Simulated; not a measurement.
# Glassy 73SiO2-11CaO-11MgO-5SnO2 (mol %) (122 atoms): cost and accuracy of settings, part 2 of 3

Aim: see how far forces, energy, pressure and gap of glassy 73SiO2-11CaO-11MgO-5SnO2 (mol %) (122 atoms) move when the settings change, and what each change costs. A setting counts as converged where the r.m.s. difference of forces stays under 1 % of the r.m.s. force.

Kohn-Sham DFT, PBE, PAW (set soft_2), plane waves.

The cell: 32 Si, 5 Ca, 5 Mg, 2 Sn and 78 O. The quench rate of 50 K/ps far exceeds what a furnace or splat quench reaches. The starting topology of bonds comes from the classical model. Only the Γ point is sampled in the main run, in a cell whose shortest periodic width is 12 Å.

So far. Step 4 (K-mesh 2×2×2): Forces differ from the reference by 1.6 meV/Å r.m.s., 0.13 % of their size, well within a tolerance of 1 %; the energy by -0.52 meV/atom. It took 2.1 min and 9 cycles; the reference's time can't be set against it, since the two runs asked for unlike analyses. Step 5 (Support functions low): Forces differ from the reference by 1.0 meV/Å r.m.s., 0.082 % of their size, well within a tolerance of 1 %; the energy by -5.0 meV/atom.

### 6. Support functions medium

With localised support functions most steps grow linearly with size, though the diagonalisation grows faster unless the density matrix is cut; this run measures error and cost at this size. Besides, the program derives a nominal cutoff of 464 eV for this run, against the reference's 420.

This step: Kohn-Sham DFT, PBE, PAW (set soft_2), localised support functions (medium).

File input.yaml:

```yaml
crystal:
  lattice:
    - [11.79248, 0.0, 0.0]
    - [0.0, 11.79248, 0.0]
    - [0.0, 0.0, 11.79248]
  atoms:
    [... the 122 atom lines of step 2 ...]
kpoints:
  mp_grid: { grid: [1, 1, 1] }
hamiltonian:
  xc: pbe
scf:
  occupations: { method: fixed }
  eigensolver: { kind: { support_functions: { accuracy: medium } } }
  max_iter: 150
output:
  forces: true
  stress: true
  populations: true
  dos:
    method: { smearing: { sigma: 0.08 } }
    de: 0.1
    projected: { site_lists: { Ca: [Ca], Mg: [Mg], O: [O], Si: [Si], Sn: [Sn] } }
  eigenvalues: true
```

Launch:

```sh
> dft run input.yaml --threads 8 --pin off --max-ram 15872MiB --backend cpu --events-out ev --progress --plain --runs-dir out
```

Numbers of over 12 decimals in the logs are rounded to 6 here.

Output:

```text
[...]
Warning: basis.ecutwfc = 464 eV, auto-derived: no grid that the accuracy of the support functions lays serves the files at the lower one that their records recommend; a deck with other species or settings can derive another value
[...]
Crystal: 122 atoms, lattice volume = 1639.893 Å³
Basis set: ecut = 464 eV, 37193 PW (Γ), exchange–correlation on 180×180×180 points (8 copies of the dense FFT grid, shifted against one another)
Bands: 435, of which v1, the nominal top of the filled ones, is band 362 counted from 1 (361 counted from 0)
Symmetry: 1 space group operations
k-points: 1
[...]
SCF iter   1: F=—  HF=-95456.644146 eV  |F-HF|=—  |Δ(HF+E_count)|=         —  Δρ=1.11e-1  dr2=2.01e2  ethr=1.00e-1
[...]
SCF iter  13: F=—  HF=-95480.636540 eV  |F-HF|=—  |Δ(HF+E_count)|=   3.10e-3  Δρ=2.52e-5  dr2=1.22e-5  ethr=5.23e-9  κ⁻¹=3.3e-5(r=7)
SCF iter  14: F=-95480.639120 eV  HF=-95480.639120 eV  |F-HF|=6.51e-8  |Δ(HF+E_count)|=   2.58e-3  Δρ=7.54e-6  dr2=1.57e-6  ethr=1.68e-9
SCF 1 converged in 14 iterations: F = -95480.682379 eV  dr2 = 1.57e-6
[...]
SCF converged after 14 iterations
[...]
Free energy (F): -95480.682379 eV
[...]
Internal energy: -95480.682379 eV  (E = F + TS)
E sigma→0 (E₀):  -95480.682379 eV
Fermi energy:    4.129173 eV
[...]
Σ components = -95480.682379   (vs F -95480.682379, Δ=0.00e0)
--- Forces (eV/Å), atoms counted from 1 ---
  atom   1  Si    -0.56742427     0.11916177    -3.53676007
  atom   2  Si    -0.22627486     1.88274714    -1.24505736
  atom   3  Si     0.58501295     0.59472000    -1.09566241
  atom   4  Si     1.05379046     0.84328824     1.51706540
[...]
atom 122  O      1.00401884     0.39035172    -0.50760696
  max |Σ_I F_I| component: 2.24e-3 eV/Å
--- Stress (GPa, compression-positive) ---
        8.166596      -0.535089       0.466461
       -0.535092       4.581102       0.733423
        0.466460       0.733427       3.161038
  P = ⅓ Tr σ = 5.3029 GPa (53.029 kbar)
--- Band table (eV) ---
[...]
--- Löwdin populations: 122 sites ---
  site symbol       q [e]
     0     Si      2.2588
     1     Si      2.2865
     2     Si      2.2026
[...]
121      O      6.8524
  spilling = 0.012614 (of n_electrons = 724.000000)
[...]
```

The job ended after 85 s (8 threads of Intel Xeon Platinum 8488C (Sapphire Rapids), shared host; peak memory 4.6 GiB).

Keys that differ from the reference: support_functions.accuracy = "medium" and scf.max_iter = 150.

Forces differ from the reference by 0.98 meV/Å r.m.s., 0.078 % of their size, well within a tolerance of 1 %; the energy by -5.0 meV/atom. It took 85 s and 14 cycles; the reference's time can't be set against it, since the two runs asked for unlike analyses.

### 7. Another setting: scf.occupations.method = "tetrahedron"

Changed here: scf.occupations.method = "tetrahedron".

This step: Kohn-Sham DFT, PBE, PAW (set soft_2), plane waves.

input.yaml, the sections that differ from step 6:

```yaml
kpoints:
  mp_grid: { grid: [1, 1, 1], shift: [0.0, 0.0, 0.0] }
scf:
  occupations: { method: tetrahedron }
output:
  forces: true
  stress: true
  populations: intrinsic
  dos:
    method: { smearing: { sigma: 0.1 } }
    de: 0.1
    projected: { site_lists: { Ca: [Ca], Mg: [Mg], O: [O], Si: [Si], Sn: [Sn] } }
  eigenvalues: true
# crystal, hamiltonian: as in step 6
```

Output:

```text
Warning: scf.occupations.method: one k-point leaves the tetrahedra no width, so the bands are filled by fermi_dirac at 0.0002 eV. In a gap the Fermi level, from which typed energy windows count, stands in the middle, and a product that sums over its own mesh keeps the tetrahedra and counts from the valence top. [...]
[...]
Crystal: 122 atoms, lattice volume = 1639.893 Å³
Basis set: ecut = 420 eV, 31967 PW (Γ), exchange–correlation on 160×160×160 points (8 copies of the dense FFT grid, shifted against one another)
Bands: 484, of which v1, the nominal top of the filled ones, is band 362 counted from 1 (361 counted from 0)
Symmetry: 1 space group operations
[...]
k-points: 1
[...]
SCF iter   1: F=—  HF=-95480.074354 eV  |F-HF|=—  |Δ(HF+E_count)|=         —  Δρ=2.11e-3  dr2=9.95e-2  ethr=1.77e-3  ⟨swp⟩=8.0  Hψ=2513  notcnv=0  defer=105
[...]
SCF iter   8: F=—  HF=-95480.067027 eV  |F-HF|=—  |Δ(HF+E_count)|=   7.88e-7  Δρ=5.64e-6  dr2=4.49e-7  ethr=2.92e-10  ⟨swp⟩=3.0  Hψ=712  notcnv=0  defer=116
SCF iter   9: F=-95480.067027 eV  HF=-95480.067027 eV  |F-HF|=2.26e-9  |Δ(HF+E_count)|=   9.30e-8  Δρ=1.86e-6  dr2=5.72e-8  ethr=1.38e-11  ⟨swp⟩=17.0  Hψ=3312  notcnv=0
SCF 1 converged in 9 iterations: F = -95480.067027 eV  dr2 = 5.72e-8
[...]
SCF converged after 9 iterations
Free energy (F): -95480.067027 eV
[...]
Internal energy: -95480.067027 eV  (E = F + TS)
E sigma→0 (E₀):  -95480.067027 eV
Fermi energy:    5.636952 eV
[...]
Σ components = -95480.067027   (vs F -95480.067027, Δ=0.00e0)
--- Forces (eV/Å), atoms counted from 1 ---
  atom   1  Si    -0.56727966     0.12008324    -3.53559735
  atom   2  Si    -0.22617011     1.88267663    -1.24497632
  atom   3  Si     0.58545435     0.59443284    -1.09537530
  atom   4  Si     1.05304057     0.84406768     1.51637098
[...]
atom 122  O      1.00405604     0.38970624    -0.51104817
  max |Σ_I F_I| component: 1.59e-4 eV/Å
--- Stress (GPa, compression-positive) ---
        8.156928      -0.534452       0.465655
       -0.534452       4.573565       0.732316
        0.465655       0.732318       3.154164
  P = ⅓ Tr σ = 5.2949 GPa (52.949 kbar)
--- Band table (eV) ---
[...]
--- intrinsic populations: 122 sites ---
  site symbol       q [e]
     0     Si      2.2758
     1     Si      2.3036
     2     Si      2.2213
[...]
121      O      6.9499
  spilling = -0.000000 (of n_electrons = 724.000000)
```

Wall time 11 s (8 threads); peak memory 2.6 GiB.

Notices of the run: tetrahedra set aside.

The program set the tetrahedra aside and kept another filling, so they aren't tested. Forces differ from the reference by 0.004 meV/Å r.m.s., 3.0e-4 % of their size.

### 8. Cost against change

Differences are against the plane-wave reference (Kohn-Sham DFT, PBE, PAW (set soft_2), plane waves), whose r.m.s. force component is 1.26 eV/Å. Energies are set beside the reference only for runs with its functional, potentials and electron count. Times are for 8 threads of Intel Xeon Platinum 8488C (Sapphire Rapids), shared host. The reference's time includes ELF and grids, which some other runs skip.

| run | Δ force, r.m.s. (meV/Å) | share of r.m.s. force (%) | Δ energy (meV/atom) | Δ pressure (GPa) | Δ gap (eV) | cycles | time | host memory (GiB) |
| --- | --- | --- | --- | --- | --- | --- | --- | --- |
| reference | - | - | - | - | - | 9 | 14 s | 2.6 |
| functional PBEsol | 57.0 | 4.53 | - | -2.96 | 0.0068 | 10 | 11 s | 2.6 |
| k-mesh 2×2×2 | 1.62 | 0.129 | -0.521 | 0.01 | 5.0e-4 | 9 | 2.1 min | 12 |
| support functions low | 1.04 | 0.0824 | -5.04 | 0.0094 | -5.0e-4 | 13 | 77 s | 4.6 |
| support functions medium | 0.98 | 0.0778 | -5.04 | 0.008 | -4.0e-4 | 14 | 85 s | 4.6 |
| scf.occupations.method = "tetrahedron" | 0.004 | 3.0e-4 | 0 | 0 | 0 | 9 | 11 s | 2.6 |

### 9. What the reference run shows

The comparisons rest on this run, so its electronic structure is set out here.

Length of the force by element:

| element | coordination | atoms | mean length of the force (eV/Å) | spread | least | most |
| --- | --- | --- | --- | --- | --- | --- |
| Ca | all | 5 | 1.10 | 0.202 | 0.858 | 1.41 |
| Mg | all | 5 | 1.03 | 0.378 | 0.506 | 1.64 |
| O | all | 78 | 1.85 | 0.947 | 0.259 | 3.86 |
| Si | all | 32 | 2.39 | 1.13 | 0.081 | 6.26 |
| Sn | all | 2 | 1.59 | 0.716 | 0.872 | 2.30 |

Intrinsic-atomic-orbital charges by element:

| element | coordination | atoms | mean charge (e) | spread | least | most |
| --- | --- | --- | --- | --- | --- | --- |
| Ca | all | 5 | 1.76 | 0.0096 | 1.75 | 1.78 |
| Mg | all | 5 | 1.64 | 0.0172 | 1.62 | 1.67 |
| O | all | 78 | -0.971 | 0.108 | -1.24 | -0.872 |
| Si | all | 32 | 1.72 | 0.05 | 1.62 | 1.80 |
| Sn | all | 2 | 1.78 | 0.0141 | 1.77 | 1.80 |

States in the cell by windows of 1 eV, zero at the Fermi level; the larger projections on atomic orbitals stand beside the total:

| from (eV) | to (eV) | total | O p | Si p |
| --- | --- | --- | --- | --- |
| -14 | -11 | 0.0 | 0.0 | 0.0 |
| -11 | -10 | 6.0 | 4.0 | 0.2 |
| -10 | -9 | 14.0 | 9.4 | 0.8 |
| -9 | -8 | 19.9 | 13.8 | 1.8 |
| -8 | -7 | 25.4 | 18.5 | 3.5 |
| -7 | -6 | 37.6 | 29.0 | 7.1 |
| -6 | -5 | 26.1 | 20.3 | 3.1 |
| -5 | -4 | 62.6 | 52.4 | 5.0 |
| -4 | -3 | 82.4 | 73.9 | 3.7 |
| -3 | -2 | 84.9 | 79.1 | 2.3 |
| -2 | -1 | 74.8 | 71.5 | 1.2 |
| -1 | 0 | 33.6 | 32.3 | 0.4 |
| 0 | 1 | 0.8 | 0.7 | 0.0 |
| 1 | 2 | 0.0 | 0.0 | 0.0 |
| 2 | 3 | 1.3 | 0.1 | 0.0 |
| 3 | 4 | 3.1 | 0.2 | 0.1 |
| 4 | 5 | 19.2 | 1.3 | 1.3 |

The curve was stored every 0.10 eV, coarse against its broadening of 0.08 eV, so these counts are rough.

With fixed occupations the program's Fermi level is the highest filled level; weight inside the gap is the broadening of levels at its edges.

Between -26 and -14 eV lie 206 more states.

The stored curve holds about 674 of the 724 electrons; the rest, give or take the few that broadening carries across the Fermi level, lie in deeper levels below its range.

The levels nearest the highest filled one (over half full), pooled over k-points and spins:

| level less the highest filled one (eV) | occupation |
| --- | --- |
| -0.303 | 2 |
| -0.259 | 2 |
| -0.143 | 2 |
| -0.135 | 2 |
| -0.0206 | 2 |
| 0 | 2 |
| 3.02 | 0 |
| 3.70 | 0 |
| 4.09 | 0 |
| 4.21 | 0 |
| 4.35 | 0 |
| 4.47 | 0 |

Valence density in the bc plane at fractional x = 0.036, with atoms of Si and Ca and Sn and O within 0.2 Å of it. It is the smooth field of the valence electrons, not physical close to the nuclei.

Ten steps, logarithmic in the rise over the least value, from '0' (0 e/Å³) to '9' (10 e/Å³), each cell a mean:
```
002578741000000000257874200011100
001345421111000000134542100011000
000001101122100001112222110000000
000000011222110011111233321000000
000001111121100001011245542100000
111111232111000000000235542222101
111111476211110000000123324676411
011111365234432100000000125888631
012221111246764211110000015787520
012321100246764323443100012344200
011221000123443346886321122111000
001121000001222247886422333210000
012343200001111124665312333210000
024676410000111001223333221100000
024787420000000000013565321000000
013455310000000000025887420000000
001222212210000110025787420000000
011111234532112443123454210111100
122211246653235776335664223343211
233211134543246886448997436776321
122110012221234554347997447886421
001122110111112221124664235664210
001466531111111000135653111222100
003688752111110000258874200011000
```
Columns run along b (11.8 Å), rows up along c (11.8 Å). Atoms in or near the plane, at fractional coordinates: Si at (0.68, 0.46), Ca at (0.15, 0.00), Ca at (0.86, 0.67), Sn at (0.66, 0.16), O at (0.57, 0.52), O at (0.84, 0.15), O at (0.67, 0.33), O at (0.64, 0.00).

Electrostatic potential energy in the bc plane at fractional x = 0.036, with atoms of Si and Ca and Sn and O within 0.2 Å of it. With pseudopotentials it is smooth inside the atoms' cores, unlike the true potential.

Values in eV, 13 rows by 16 columns, each cell a mean:
```
  3 -10 -29 -14   4   6   7   9  10  -1 -18   5   7   2   0   3
  7   5   3   4   4   2   4   9   9   2   0   7   9   6   4   6
 10   9   6   2   3   4   7  10  10   8   7  -4   5   5   5   8
 10   9   2 -22 -10   6   9  10  10  10  10   7   1 -23 -18   4
  9   9   5  -4   1  -8 -10   4   7  10  10   7  -4 -34 -29   1
  8   7   7   8   9   0 -16 -19 -11 -14   3   2   4   0   1   7
  7   1   2   8  10   9   1  -3 -12 -25 -28 -30   0   8   9   9
  8 -11 -23   8  11  11  10  10  10   5 -21 -23   3   9  10  10
  9   3  -4   7  10  11  11  11  11   8 -29 -19  10  10  10  10
  8   7   4   4  -2   7   7   2   6   5  -9  -3   9   9   6   6
  7   7   7   6  -4   0  -5 -29 -13  -6   6  -5  -2 -21  -5   3
  7   4   0   3   7   5   2   5   7  -4  -2  -6   0 -21  -2   6
  3 -14 -35 -19   5   9   9  10  10  -2 -24   3   8   5   4   4
```
Columns run along b (11.8 Å; values clipped at the 3rd and 97th percentile), rows up along c (11.8 Å). Atoms in or near the plane, at fractional coordinates: Si at (0.68, 0.46), Ca at (0.15, 0.00), Ca at (0.86, 0.67), Sn at (0.66, 0.16), O at (0.57, 0.52), O at (0.84, 0.15), O at (0.67, 0.33), O at (0.64, 0.00).

Mean intrinsic-atomic-orbital charges: Ca +1.76, Mg +1.64, O -0.97, Si +1.72, Sn +1.78 e.

### 10. Local order

These statistics describe the geometry on which the runs were made.

Density 2.74 g/cm³, 13.44 Å³ an atom.

g(r), total and by pair (bins of 0.2 Å):

| r (Å) | total | O-O | O-Si | O-Ca | O-Mg | O-Sn | Si-Si |
| --- | --- | --- | --- | --- | --- | --- | --- |
| 1.50 | 1.78 | 0.00 | 5.30 | 0.00 | 0.00 | 0.00 | 0.00 |
| 1.70 | 2.53 | 0.00 | 7.53 | 0.00 | 0.00 | 0.00 | 0.00 |
| 1.90 | 0.20 | 0.00 | 0.00 | 0.00 | 2.58 | 3.27 | 0.00 |
| 2.10 | 0.40 | 0.00 | 0.00 | 0.00 | 4.12 | 8.57 | 0.00 |
| 2.30 | 0.23 | 0.11 | 0.00 | 2.48 | 0.96 | 0.00 | 0.00 |
| 2.50 | 1.19 | 2.38 | 0.00 | 2.98 | 1.09 | 0.00 | 0.00 |
| 2.70 | 1.52 | 3.43 | 0.00 | 1.16 | 0.23 | 0.00 | 0.00 |
| 2.90 | 0.69 | 1.00 | 0.09 | 1.00 | 0.80 | 0.00 | 1.31 |
| 3.10 | 0.91 | 0.96 | 0.29 | 0.87 | 0.53 | 0.00 | 3.82 |
| 3.30 | 0.82 | 0.82 | 0.65 | 0.46 | 0.45 | 0.00 | 1.44 |
| 3.50 | 0.94 | 0.65 | 1.20 | 0.69 | 0.00 | 0.68 | 0.00 |
| 3.70 | 0.95 | 0.60 | 1.44 | 0.96 | 1.21 | 1.84 | 0.18 |
| 3.90 | 1.08 | 0.66 | 1.69 | 0.65 | 1.65 | 0.84 | 0.68 |
| 4.10 | 1.22 | 0.63 | 2.06 | 0.89 | 1.69 | 1.00 | 1.13 |
| 4.30 | 1.12 | 0.85 | 1.57 | 0.91 | 0.90 | 1.58 | 1.24 |
| 4.50 | 1.00 | 0.95 | 0.79 | 1.41 | 1.90 | 2.07 | 1.19 |
| 4.70 | 0.94 | 1.21 | 0.67 | 0.98 | 0.70 | 1.75 | 1.09 |
| 4.90 | 1.10 | 1.64 | 0.59 | 1.47 | 0.56 | 0.89 | 1.11 |
| 5.10 | 1.04 | 1.29 | 0.73 | 1.08 | 0.78 | 0.32 | 1.62 |
| 5.30 | 1.04 | 1.29 | 0.80 | 0.48 | 0.82 | 1.03 | 1.23 |
| 5.50 | 1.04 | 0.93 | 1.10 | 1.00 | 1.22 | 0.55 | 1.18 |
| 5.70 | 0.97 | 1.00 | 1.01 | 0.93 | 0.81 | 0.51 | 0.74 |

Bonds by pair of elements; cutoffs follow the first minimum of g(r), held within bounds set by covalent radii, and pairs that aren't listed don't count as bonded:

| pair A-B | cutoff (Å) | bonds | mean length (Å) | spread (Å) | shortest (Å) | B about A | A about B |
| --- | --- | --- | --- | --- | --- | --- | --- |
| O-Si | 2.12 | 128 | 1.61 | 0.045 | 1.51 | 1.64 | 4 |
| O-Ca | 2.83 | 24 | 2.47 | 0.14 | 2.22 | 0.308 | 4.8 |
| O-Mg | 2.42 | 21 | 2.10 | 0.13 | 1.95 | 0.269 | 4.2 |
| O-Sn | 2.58 | 12 | 2.06 | 0.07 | 1.94 | 0.154 | 6 |

The cutoffs for O-Ca and O-Mg fall short of the minimum of g(r), so counts run low and odd coordinations can be artefacts.

How many atoms have how many bonded neighbours:

| element | mean | 2 | 3 | 4 | 5 | 6 |
| --- | --- | --- | --- | --- | --- | --- |
| Ca | 4.8 | 0 | 0 | 2 | 2 | 1 |
| Mg | 4.2 | 0 | 2 | 1 | 1 | 1 |
| O | 2.37 | 53 | 21 | 4 | 0 | 0 |
| Si | 4 | 0 | 0 | 32 | 0 | 0 |
| Sn | 6 | 0 | 0 | 0 | 0 | 2 |

(Continued in part 3 of 3.)

[Logs are printed without paths, hosts, clocks, repeated set-up lines and the standing remarks that a program may print on its own settings, such as how far it seeks lower states.]

[Hosts, paths, dates, database ids (printed as entryN), source tags and the programs' standing remarks are cut or masked in the printed files.]
